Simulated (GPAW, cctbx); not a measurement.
## GaSb under hydrostatic strain (PBE): the 111 structure factor

Question: how do the X-ray and electron structure factors of 111 follow the lattice constant, and does the bonding part keep its size?

GaSb (F-43m, 8 atoms in the cube) is run at 7 fixed lattice constants; settings at the smallest: PBE, 600 eV, 7×7×7 k-points, Fermi–Dirac width 0.02 eV. All densities: GPAW, PBE, all-electron density rebuilt from PAW, static atoms, no spin–orbit coupling; “free” means superposed spherical PBE atoms. F and V are absolute values.

```csv
a (Å),d (Å),F free (e),F crystal (e),ΔF (e),V free (V),V crystal (V),Δρ at the bond midpoint (e/Å³)
5.9712,3.4475,207.80,208.42,+0.62,7.914,7.756,+0.12
6.0645,3.5013,208.47,209.06,+0.59,7.624,7.474,+0.11
6.2200,3.5911,209.54,210.10,+0.57,7.171,7.032,+0.10
6.3009,3.6378,210.07,210.62,+0.55,6.949,6.816,+0.10
6.3817,3.6845,210.60,211.12,+0.53,6.736,6.610,+0.10
6.4688,3.7348,211.14,211.65,+0.51,6.516,6.396,+0.09
```

**Problem.** Fit |V(111)| of the crystal against a and predict it at a = 6.1454 Å.

Take x = a − 6.2. Least squares by hand for |V| = A + B·x, n = 6: Σx = 0.20710, Σy = 42.0840, Σx² = 0.186559, Σxy = 0.9614. B = (nΣxy − ΣxΣy)/(nΣx² − (Σx)²) = -2.7381, A = (Σy − BΣx)/n = 7.1085. Residuals: +0.021, -0.006, -0.022, -0.016, -0.001, +0.023 V.

At x = -0.0546 the line gives 7.258 V.

A parabola through the same points has an x² coefficient of +0.7072 (r.m.s. residual 0.000, against 0.017 for the line) and gives 7.240 V.

The withheld run gives 7.239 V: the line misses by +0.019 and the parabola by +0.001 V, on a range of 1.360 V across the series. Its full row: a (Å) 6.1454, d (Å) 3.5480, F free (e) 209.03, F crystal (e) 209.62, ΔF (e) +0.58, V free (V) 7.384, V crystal (V) 7.239, Δρ at the bond midpoint (e/Å³) +0.11.

|V| falls by 0.170 V, or 2.4 %, for each per cent of expansion. The bonding part ΔF goes from +0.62 e at the smallest cell to +0.51 e at the largest, so it shrinks as the cell expands. In V it is worth -2.0 to -1.8 %.

Wall times in the study that this comes from, which may hold more runs than are used here (GaSb), all on 1 thread of Intel Xeon at 2.80GHz (Skylake/Cascade Lake), shared host:

| program | run | level | atoms | k-mesh | cutoff | runs | wall time |
| --- | --- | --- | --- | --- | --- | --- | --- |
| GPAW | SCF and density | PBE | 2 | 7×7×7 | 600 eV | 2 | 23 to 28 s each |
| cctbx | structure factors | – | – | – | – | 7 | 1 to 1.5 s each |
| GPAW | SCF and density | PBE | 2 | 6×6×6 | 600 eV | 5 | 18 to 37 s each |

Each time is that of one step. Some steps read the files of earlier runs, which need not all be listed here.

[Logs are printed without paths, hosts, clocks, repeated set-up lines and the standing remarks that a program may print on its own settings, such as how far it seeks lower states.]
